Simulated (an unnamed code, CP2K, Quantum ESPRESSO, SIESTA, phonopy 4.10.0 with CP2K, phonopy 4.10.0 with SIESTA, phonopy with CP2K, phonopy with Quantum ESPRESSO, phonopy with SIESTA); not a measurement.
# SnTe2 (P-6m2): frozen phonons in the unit cell, part 3 of 3

Aim: the zone-centre modes of SnTe2 (P-6m2) from the forces on displaced atoms, in more than one program.

unnamed code; DFT LDA, scalar-relativistic, plane waves, PAW (first level; the others are named where they enter).

So far, highest optical zone-centre mode (no LO-TO term) (cm⁻¹): step 6 (reference phonons by linear response, LDA) 119; step 9 (from forces to phonons, Quantum ESPRESSO LDA (own cell)) 118.

## Step 13: From forces to phonons, SIESTA LDA DZP

Level of this step: DFT LDA, numerical atomic orbitals (DZP), PseudoDojo norm-conserving pseudopotentials converted to PSML (phonopy 4.10.0 with SIESTA).

The input, phonons.py:

```python
import numpy as np
import phonopy

ph = phonopy.load('phonopy_disp.yaml', produce_fc=False, is_nac=False)
f = np.load('forces.npy')
ph.forces = f - f.mean(axis=1, keepdims=True)
ph.produce_force_constants()
ph.symmetrize_force_constants()
ph.run_qpoints([[0, 0, 0]])
print('THz', np.round(ph.qpoints.frequencies[0], 3))
ph.set_irreps([0, 0, 0], degeneracy_tolerance=0.05)
ph.show_irreps()
```

On the command line:

```console
$ python phonons.py
```

Output:

```text
THz [0.    0.    0.    1.961 1.961 2.779 2.788 2.788 3.714]

-------------------------------
  Irreducible representations
-------------------------------
q-point: [0. 0. 0.]
Point group: -6m2
Point group at q-point: -6m2

Original rotation matrices:

     1         2         3         4         5         6
 --------  --------  --------  --------  --------  --------
  1  0  0  -1  1  0   0 -1  0   1  0  0  -1  1  0   0 -1  0
  0  1  0  -1  0  0   1 -1  0   0  1  0  -1  0  0   1 -1  0
  0  0  1   0  0 -1   0  0  1   0  0 -1   0  0  1   0  0 -1

     7         8         9        10        11        12
 --------  --------  --------  --------  --------  --------
  0 -1  0   1  0  0  -1  1  0   0 -1  0   1  0  0  -1  1  0
 -1  0  0   1 -1  0   0  1  0  -1  0  0   1 -1  0   0  1  0
  0  0 -1   0  0  1   0  0 -1   0  0  1   0  0 -1   0  0  1

Transformation matrix:

 1.000 -0.000  0.000
 0.000  1.000  0.000
 0.000  0.000  1.000

Rotation matrices after transformation matrix:

     E        S3        C3        sgh       C3        S3
 --------  --------  --------  --------  --------  --------
  1  0  0  -1  1  0   0 -1  0   1  0  0  -1  1  0   0 -1  0
  0  1  0  -1  0  0   1 -1  0   0  1  0  -1  0  0   1 -1  0
  0  0  1   0  0 -1   0  0  1   0  0 -1   0  0  1   0  0 -1

    C'2       sgv       C'2       sgv       C'2       sgv
 --------  --------  --------  --------  --------  --------
  0 -1  0   1  0  0  -1  1  0   0 -1  0   1  0  0  -1  1  0
 -1  0  0   1 -1  0   0  1  0  -1  0  0   1 -1  0   0  1  0
  0  0 -1   0  0  1   0  0 -1   0  0  1   0  0 -1   0  0  1

Character table:

  1 (  -0.000): Not found. Try adjusting tolerance value in IRREPS.
    ( 3,   0.0) ( 2, 180.0) ( 0,   0.0) ( 1,   0.0) ( 0,   0.0) ( 2, 180.0)
    ( 1, 180.0) ( 1,   0.0) ( 1, 180.0) ( 1,   0.0) ( 1, 180.0) ( 1,   0.0)

  4 (   1.961): E''
    ( 2,   0.0) ( 1,   0.0) ( 1, 180.0) ( 2, 180.0) ( 1, 180.0) ( 1,   0.0)
    ( 0,   0.0) ( 0,   0.0) ( 0,   0.0) ( 0,   0.0) ( 0,   0.0) ( 0,   0.0)

  6 (   2.779): Not found. Try adjusting tolerance value in IRREPS.
    ( 3,   0.0) ( 0,   0.0) ( 0,   0.0) ( 3,   0.0) ( 0,   0.0) ( 0,   0.0)
    ( 1,   0.0) ( 1,   0.0) ( 1,   0.0) ( 1,   0.0) ( 1,   0.0) ( 1,   0.0)

  9 (   3.714): A2''
    ( 1,   0.0) ( 1, 180.0) ( 1,   0.0) ( 1, 180.0) ( 1,   0.0) ( 1, 180.0)
    ( 1, 180.0) ( 1,   0.0) ( 1, 180.0) ( 1,   0.0) ( 1, 180.0) ( 1,   0.0)
```

Numbers from this step:

- highest optical zone-centre mode (no LO-TO term): 123.9 cm⁻¹
- lowest optical zone-centre mode: 65.41 cm⁻¹

No LO-TO term; unit eigenvectors of the mass-weighted matrix. The modes at Γ (shares of kinetic energy by element, %):

| mode | frequency (cm⁻¹) | Sn % | Te % |
| --- | --- | --- | --- |
| 1 | 0.0 | 32 | 68 |
| 2 | 0.0 | 32 | 68 |
| 3 | 0.0 | 32 | 68 |
| 4 | 65.4 | 0 | 100 |
| 5 | 65.4 | 0 | 100 |
| 6 | 92.7 | 0 | 100 |
| 7 | 93.0 | 68 | 32 |
| 8 | 93.0 | 68 | 32 |
| 9 | 123.9 | 68 | 32 |

The highest optical mode goes from 119 cm⁻¹ in the first level to 124 cm⁻¹ in the same cell.

## Step 14: The two compared: unnamed-code LDA and SIESTA LDA DZP

Modes are paired by rank here, not by symmetry.

Numbers from this step:

* root-mean-square difference: 6.17 cm⁻¹
* largest difference: 12.98 cm⁻¹

Mode numbers are those of the first run; the acoustic modes at Γ are left out. Frequencies side by side, by row:

| q (reciprocal lattice) | mode | unnamed-code LDA (cm⁻¹) | SIESTA LDA DZP (cm⁻¹) |
| --- | --- | --- | --- |
| 0 0 0 | 4 | 61.25 | 65.41 |
| 0 0 0 | 5 | 61.25 | 65.41 |
| 0 0 0 | 6 | 94.23 | 92.69 |
| 0 0 0 | 7 | 94.23 | 92.99 |
| 0 0 0 | 8 | 106 | 92.99 |
| 0 0 0 | 9 | 119.2 | 123.9 |

The largest difference on the solved modes is 13.0 cm⁻¹, 11 % of the first level's highest frequency, between 106 and 93 cm⁻¹ as paired by rank.

## Step 15: Relaxing the atoms, CP2K LDA DZVP-MOLOPT-SR-GTH

The cell is kept, and the atoms are brought to rest at this level, so that the force constants belong to its own geometry. Gaussian orbitals (DZVP-MOLOPT-SR-GTH) carry the states and a plane-wave grid the density; both limit the forces.

This step: DFT LDA, Gaussian and plane waves, DZVP-MOLOPT-SR-GTH basis, GTH pseudopotentials (CP2K 2026.2).

The input, relax.py:

```python
import os
import numpy as np
from ase.io import read, write
from ase.units import Rydberg
from ase.calculators.cp2k import CP2K
from ase.constraints import FixSymmetry
from ase.optimize import BFGS

INP = '''&FORCE_EVAL
 &DFT
  &XC
   &XC_FUNCTIONAL PADE
   &END
  &END
  &MGRID
   REL_CUTOFF 60
  &END
  &QS
   EPS_DEFAULT 1E-12
  &END
  &KPOINTS
   SCHEME MONKHORST-PACK 15 15 1
   GAMMA_CENTERED T
  &END
  &SCF
   EPS_SCF 2E-8
   SCF_GUESS ATOMIC
   ADDED_MOS 8
   &DIAGONALIZATION
   &END
   &MIXING
    METHOD BROYDEN_MIXING
    ALPHA 0.2
    NBUFFER 10
   &END
   &SMEAR
    METHOD FERMI_DIRAC
    ELECTRONIC_TEMPERATURE 1160
   &END
  &END
 &END
&END'''

def calculator(label):
    return CP2K(command='mpirun -n 2 cp2k.psmp -s', label=label, xc=None, basis_set='DZVP-MOLOPT-SR-GTH', basis_set_file='BASIS_MOLOPT',
                potential_file='GTH_POTENTIALS', pseudo_potential='GTH-PADE', cutoff=800 * Rydberg, max_scf=200,
                stress_tensor=False, print_level='MEDIUM', inp=INP)

atoms = read('POSCAR')
atoms.set_constraint(FixSymmetry(atoms, symprec=1e-3))
atoms.calc = calculator('relax')
opt = BFGS(atoms, trajectory='relax.traj')
if not opt.run(fmax=0.002, steps=80):
    raise RuntimeError('relaxation not converged')
print('cell', atoms.cell.cellpar().round(4), 'volume per atom', round(atoms.get_volume() / len(atoms), 4))
```

The input, POSCAR:

```
Sn Te
 1.0000000000000000
     3.6863195824412083   -0.0000000000000000    0.0000000000000000
    -1.8431597912206041    3.1924464048621308    0.0000000000000000
     0.0000000000000000    0.0000000000000000   32.5145895457999998
 Sn  Te 
   1   2
Direct
  0.3333333333333334  0.6666666666666666  0.3075542438000000
  0.6666666666666667  0.3333333333333333  0.3725921382922253
  0.6666666666666667  0.3333333333333333  0.2425163493077748
```

On the command line:

```console
$ python relax.py
```

Output:

```text
[clock times left out]
Step          Energy          fmax
BFGS:    0     -544.435105        0.023864
BFGS:    1     -544.435121        0.022115
BFGS:    2     -544.435217        0.000160
cell [  3.6863   3.6863  32.5146  90.      90.     120.    ] volume per atom 127.548
```

No atom moved by 0.005 Å in the relaxation.

The free energy falls by 0.0 meV an atom, and the optimiser's largest gradient ends at 1.6e-4 eV/Å.

## Step 16: Displaced cells, CP2K LDA DZVP-MOLOPT-SR-GTH

In this tall cell the chosen directions point almost along c, so the in-plane shifts are only some thousandths of an Å and the in-plane and shear modes carry more noise.

The input, forces.py:

```python
import os
import numpy as np
from ase.io import read, write
from ase.units import Rydberg
from ase.calculators.cp2k import CP2K
from glob import glob

INP = '''&FORCE_EVAL
 &DFT
  &XC
   &XC_FUNCTIONAL PADE
   &END
  &END
  &MGRID
   REL_CUTOFF 60
  &END
  &QS
   EPS_DEFAULT 1E-12
  &END
  &KPOINTS
   SCHEME MONKHORST-PACK 15 15 1
   GAMMA_CENTERED T
  &END
  &SCF
   EPS_SCF 2E-8
   SCF_GUESS ATOMIC
   ADDED_MOS 8
   &DIAGONALIZATION
   &END
   &MIXING
    METHOD BROYDEN_MIXING
    ALPHA 0.2
    NBUFFER 10
   &END
   &SMEAR
    METHOD FERMI_DIRAC
    ELECTRONIC_TEMPERATURE 1160
   &END
  &END
 &END
&END'''

def calculator(label):
    return CP2K(command='mpirun -n 2 cp2k.psmp -s', label=label, xc=None, basis_set='DZVP-MOLOPT-SR-GTH', basis_set_file='BASIS_MOLOPT',
                potential_file='GTH_POTENTIALS', pseudo_potential='GTH-PADE', cutoff=800 * Rydberg, max_scf=200,
                stress_tensor=False, print_level='MEDIUM', inp=INP)

forces = []
for name in sorted(glob('POSCAR-*')):
    atoms = read(name, format='vasp')
    atoms.calc = calculator(name.replace('POSCAR', 'disp'))
    forces.append(atoms.get_forces())
    print(name, 'energy', round(atoms.get_potential_energy(), 6), 'eV  largest force', round(float(abs(forces[-1]).max()), 5), 'eV/A', flush=True)
    atoms.calc.close()
np.save('forces.npy', np.array(forces))
```

The input, POSCAR:

```
Sn Te
 1.0000000000000000
     3.6863195884134523    0.0000000000000000    0.0000000000000000
    -1.8431597942067259    3.1924464100342460    0.0000000000000000
     0.0000000000000000    0.0000000000000000   32.5145894999999996
 Sn  Te 
   1   2
Direct
  0.3333333333333333  0.6666666666666666  0.3075542000000000
  0.6666666666666667  0.3333333333333333  0.3727351500000000
  0.6666666666666667  0.3333333333333333  0.2423732500000000
```

The input, displace.py:

```python
import phonopy
from phonopy.interface.calculator import read_crystal_structure, write_supercells_with_displacements

cell, info = read_crystal_structure('POSCAR', interface_mode='vasp')
ph = phonopy.Phonopy(cell, supercell_matrix=[1, 1, 1], primitive_matrix='P')
ph.generate_displacements(distance=0.01)
write_supercells_with_displacements('vasp', ph.supercell, ph.supercells_with_displacements)
ph.save('phonopy_disp.yaml')
print(len(ph.supercells_with_displacements), 'displaced supercells of', len(ph.supercell), 'atoms')
```

On the command line:

```console
$ python displace.py
$ python forces.py
```

Output:

```text
POSCAR-001 energy -544.435039 eV  largest force 0.03539 eV/A
POSCAR-002 energy -544.43505 eV  largest force 0.03331 eV/A
POSCAR-003 energy -544.435044 eV  largest force 0.03462 eV/A
```

Numbers from this step:

```
net force left over, by displaced cell : 0, 0, 0 eV/Å
```

The largest force components lie between 0.033 and 0.035 eV/Å.

## Step 17: From forces to phonons, CP2K LDA DZVP-MOLOPT-SR-GTH

phonons.py is that of step 13.

On the command line:

```console
$ python phonons.py
```

Output:

```text
THz [-0.    -0.     0.     1.824  1.824  2.756  2.756  3.112  3.278]

-------------------------------
  Irreducible representations
-------------------------------
q-point: [0. 0. 0.]
Point group: -6m2
Point group at q-point: -6m2

Original rotation matrices:

     1         2         3         4         5         6
 --------  --------  --------  --------  --------  --------
  1  0  0  -1  1  0   0 -1  0   1  0  0  -1  1  0   0 -1  0
  0  1  0  -1  0  0   1 -1  0   0  1  0  -1  0  0   1 -1  0
  0  0  1   0  0 -1   0  0  1   0  0 -1   0  0  1   0  0 -1

     7         8         9        10        11        12
 --------  --------  --------  --------  --------  --------
[...]
Transformation matrix:

 1.000 -0.000  0.000
 0.000  1.000  0.000
 0.000  0.000  1.000

Rotation matrices after transformation matrix:

     E        S3        C3        sgh       C3        S3
 --------  --------  --------  --------  --------  --------
[...]
C'2       sgv       C'2       sgv       C'2       sgv
 --------  --------  --------  --------  --------  --------
[...]
-1  0  0   1 -1  0   0  1  0  -1  0  0   1 -1  0   0  1  0
  0  0 -1   0  0  1   0  0 -1   0  0  1   0  0 -1   0  0  1

Character table:

  1 (  -0.000): Not found. Try adjusting tolerance value in IRREPS.
    ( 3,   0.0) ( 2, 180.0) ( 0,   0.0) ( 1,   0.0) ( 0,   0.0) ( 2, 180.0)
    ( 1, 180.0) ( 1,   0.0) ( 1, 180.0) ( 1,   0.0) ( 1, 180.0) ( 1,   0.0)

  4 (   1.824): E''
    ( 2,   0.0) ( 1,   0.0) ( 1, 180.0) ( 2, 180.0) ( 1, 180.0) ( 1,   0.0)
[...]
6 (   2.756): E'
[...]
8 (   3.112): A1'
[...]
9 (   3.278): A2''
    ( 1,   0.0) ( 1, 180.0) ( 1,   0.0) ( 1, 180.0) ( 1,   0.0) ( 1, 180.0)
    ( 1, 180.0) ( 1,   0.0) ( 1, 180.0) ( 1,   0.0) ( 1, 180.0) ( 1,   0.0)
```

Numbers from this step:

```
highest optical zone-centre mode (no LO-TO term) : 109.3 cm⁻¹
lowest optical zone-centre mode                  : 60.85 cm⁻¹
```

No LO-TO term; unit eigenvectors of the mass-weighted matrix. The modes at Γ (shares of kinetic energy by element, %):

| mode | frequency (cm⁻¹) | Sn % | Te % |
| --- | --- | --- | --- |
| 1 | 0.0 | 32 | 68 |
| 2 | 0.0 | 32 | 68 |
| 3 | 0.0 | 32 | 68 |
| 4 | 60.9 | 0 | 100 |
| 5 | 60.9 | 0 | 100 |
| 6 | 91.9 | 68 | 32 |
| 7 | 91.9 | 68 | 32 |
| 8 | 103.8 | 0 | 100 |
| 9 | 109.3 | 68 | 32 |

Displacements in mode 4 (60.9 cm⁻¹), the largest set to 1:
```
Sn1  0.00  0.00  0.00
Te2  0.20 -1.00  0.00
Te3 -0.20  1.00  0.00
```

Displacements in mode 9 (109.3 cm⁻¹), the largest set to 1:
```
Sn1  0.00  0.00  1.00
Te2  0.00  0.00 -0.47
Te3  0.00  0.00 -0.47
```

The highest optical mode goes from 119 cm⁻¹ in the first level to 109 cm⁻¹ in the same cell.

## Step 18: Side by side: unnamed-code LDA and CP2K LDA DZVP-MOLOPT-SR-GTH 800

Modes are paired by rank here, not by symmetry.

Worked out from the results:

* root-mean-square difference: 4.36 cm⁻¹
* largest difference: 9.9 cm⁻¹

Mode numbers are those of the first run; the acoustic modes at Γ are left out. Frequencies side by side, by row:

| q (reciprocal lattice) | mode | unnamed-code LDA (cm⁻¹) | CP2K LDA DZVP-MOLOPT-SR-GTH 800 (cm⁻¹) |
| --- | --- | --- | --- |
| 0 0 0 | 4 | 61.25 | 60.85 |
| 0 0 0 | 5 | 61.25 | 60.85 |
| 0 0 0 | 6 | 94.23 | 91.91 |
| 0 0 0 | 7 | 94.23 | 91.91 |
| 0 0 0 | 8 | 106 | 103.8 |
| 0 0 0 | 9 | 119.2 | 109.3 |

The largest difference on the solved modes is 9.9 cm⁻¹, 8.3 % of the first level's highest frequency, between 119 and 109 cm⁻¹ as paired by rank.

## Step 19: The ladder

Results are set side by side.

Optical modes at the zone centre, no LO-TO term. Levels:

| level | volume (Å³/atom) | highest (cm⁻¹) | median (cm⁻¹) | lowest optical (cm⁻¹) | imaginary modes | CPU time (s) |
| --- | --- | --- | --- | --- | --- | --- |
| unnamed-code LDA | 127.5 | 119.2 | 94.2 | 61.2 | 0 | 331.3 |
| Quantum ESPRESSO LDA JTH PAW 40 (own cell) | 127.6 | 118.5 | 94.6 | 61.2 | 0 | – |
| SIESTA LDA DZP | 127.5 | 123.9 | 92.8 | 65.4 | 0 | – |
| CP2K LDA DZVP-MOLOPT-SR-GTH 800 | 127.5 | 109.3 | 91.9 | 60.9 | 0 | – |

The highest mode spans 109.3 to 123.9 cm⁻¹ over the rows.

## Step 20: Summary of results

```yaml
space_group_after_relaxation: P-6m2
area_per_atom: 3.92 Å²
highest_and_lowest_optical_mode_dft_lda: 119 and 61 cm⁻¹
highest_and_lowest_optical_mode_quantum_espresso_lda_jth_paw_40_own_cell: 118 and 61 cm⁻¹
highest_and_lowest_optical_mode_siesta_lda_dzp: 124 and 65 cm⁻¹
highest_and_lowest_optical_mode_cp2k_lda_dzvp_molopt_sr_gth_800: 109 and 61 cm⁻¹
highest_optical_zone_centre_mode_no_lo_to_term_first_level: 119.2 cm⁻¹
```

With unnamed-code LDA the optical modes of SnTe2 at the zone centre run from 61 to 119 cm⁻¹, so it is stable at Γ. In the first level's cell, CP2K LDA DZVP-MOLOPT-SR-GTH 800 misses unnamed-code LDA by 3.7 %, and SIESTA LDA DZP, the farthest, misses it by 5.2 % of its highest frequency (root mean square). Each in its own relaxed cell, Quantum ESPRESSO LDA JTH PAW 40 misses unnamed-code LDA by 0.34 % of its highest frequency (root mean square). Of the further levels Quantum ESPRESSO LDA JTH PAW 40 (own cell) and CP2K LDA DZVP-MOLOPT-SR-GTH 800 stand closest, 3.4 % apart by the same measure. Where modes are paired by rank, a crossing of modes can hide larger changes than these shares show. No row of the table has an imaginary mode at the zone centre; other wavevectors were not solved. These are harmonic frequencies at zero temperature: anharmonic shifts and linewidths and thermal expansion are left out. Spin-orbit coupling is left out, which can matter for the heavy elements here. The sheet is repeated along c with vacuum between and no cut of the Coulomb interaction. The functional closes or nearly closes the gap here, so the crystal was run with smearing as for a metal, whatever it is in nature. The sheet was typed on a prototype. The electrons are smeared by 0.0999611 and 0.1 eV in the forces, which acts like an electron temperature; in a metal or semimetal, modes can move by several per cent with it and with the k mesh.

[Host names and launcher messages were left out of these logs when they were recorded.]

[Logs are printed without paths, hosts, clocks, repeated set-up lines and the standing remarks that a program may print on its own settings, such as how far it seeks lower states.]

[Hosts, paths, dates, database ids (printed as entryN), source tags and the programs' standing remarks are cut or masked in the printed files.]

[This study's Quantum ESPRESSO runs used version 7.5.]
